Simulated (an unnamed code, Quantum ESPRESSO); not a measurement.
**AlN (001), rock salt: biaxial strain and the free axis**

A thin film takes the in-plane lattice of its substrate and is free along the normal. How do the free axis and the stress follow the misfit? The strained cell has c along the film normal; unstrained it is a = 2.8599 Å, b = 2.8599 Å, c = 4.0445 Å, α = 90.00°, β = 90.00°, γ = 90.00°, with 4 atoms. The symmetry of the cell is held, so distortions that would lower it, which this phase may prefer, aren't tested.

Calculated with the unnamed code, PBEsol, PAW files of the set soft_1, cutoff 600 eV, Fermi–Dirac smearing 0.02 eV, k-mesh 10×10×7, no spin polarisation, no spin-orbit coupling.

Relaxed positions at 0 %:

```
atom       x       y       z
  Al  0.0000  0.0000  0.0000
  Al  0.5000  0.5000  0.5000
   N  0.0000  0.0000  0.5000
   N  0.5000  0.5000  0.0000
```

```csv
ε∥ (%),a (Å),c (Å),ε⊥ (%),"σ (GPa, tension positive)"
−3,2.7741,4.1427,2.428,−17.96
−2,2.8027,4.1081,1.571,−11.24
−1,2.8313,4.0754,0.765,−5.28
0,2.8599,4.0445,0.000,0.00
1,2.8885,4.0153,−0.722,4.64
3,2.9457,3.9617,−2.047,12.30
```

**Question.** Fit both responses and give the free strain and the stress at +2 %, a row left out above.

Least squares with y = y0 + y1 ε + y2 ε² (ε in %) gives ε⊥ = 0.000 + (−0.7452) ε + (0.0211) ε² and σ = 0.01 + (5.029) ε + (−0.314) ε² GPa. The linear terms put the ratio of free to applied strain at −0.745 and the biaxial modulus at 503 GPa.

At +2 % the free strain comes out as −1.406 %. The run itself gives −1.401 %, so the estimate misses by 0.005 %; the fitted rows themselves lie up to 0.004 % off the law.

The stress comes out as 8.81 GPa. The run itself gives 8.73 GPa, so the estimate misses by 0.08 GPa; the fitted rows themselves lie up to 0.08 GPa off the law.

For a cubic crystal strained in (001), ε⊥/ε∥ = −R with R = 2C12/C11, the modulus is C11 + C12 − 2C12²/C11 = C11(1 + R/2 − R²/2), so C11 = 459 GPa and C12 = 171 GPa.

The negative ε² term means that the crystal stiffens in compression and softens in tension.

The same fit over all rows at other levels or in other programs gives the strain ratio = −0.712 with PBEsol (Quantum ESPRESSO, PseudoDojo), −0.743 with PBEsol (Quantum ESPRESSO, GBRV) and −0.723 with LDA (Quantum ESPRESSO, GBRV).

Wall times in the study that this comes from, which may hold more runs than are used here (AlN), on shared hosts:

| program | run | level | atoms | k-mesh | cutoff | hardware | runs | wall time |
| --- | --- | --- | --- | --- | --- | --- | --- | --- |
| unnamed code | cell relaxation | PBEsol | 2 | 12×12×12 | 600 eV | 8 threads of Arm Neoverse N1 | 1 | 2 s |
| unnamed code | cell relaxation and bands | PBEsol | 4 | 10×10×7 | 600 eV | 8 threads of Arm Neoverse N1 | 7 | 3.1 to 5.1 s each |

[Logs are printed without paths, hosts, clocks, repeated set-up lines and the standing remarks that a program may print on its own settings, such as how far it seeks lower states.]

[This study's Quantum ESPRESSO runs used version 7.5.]
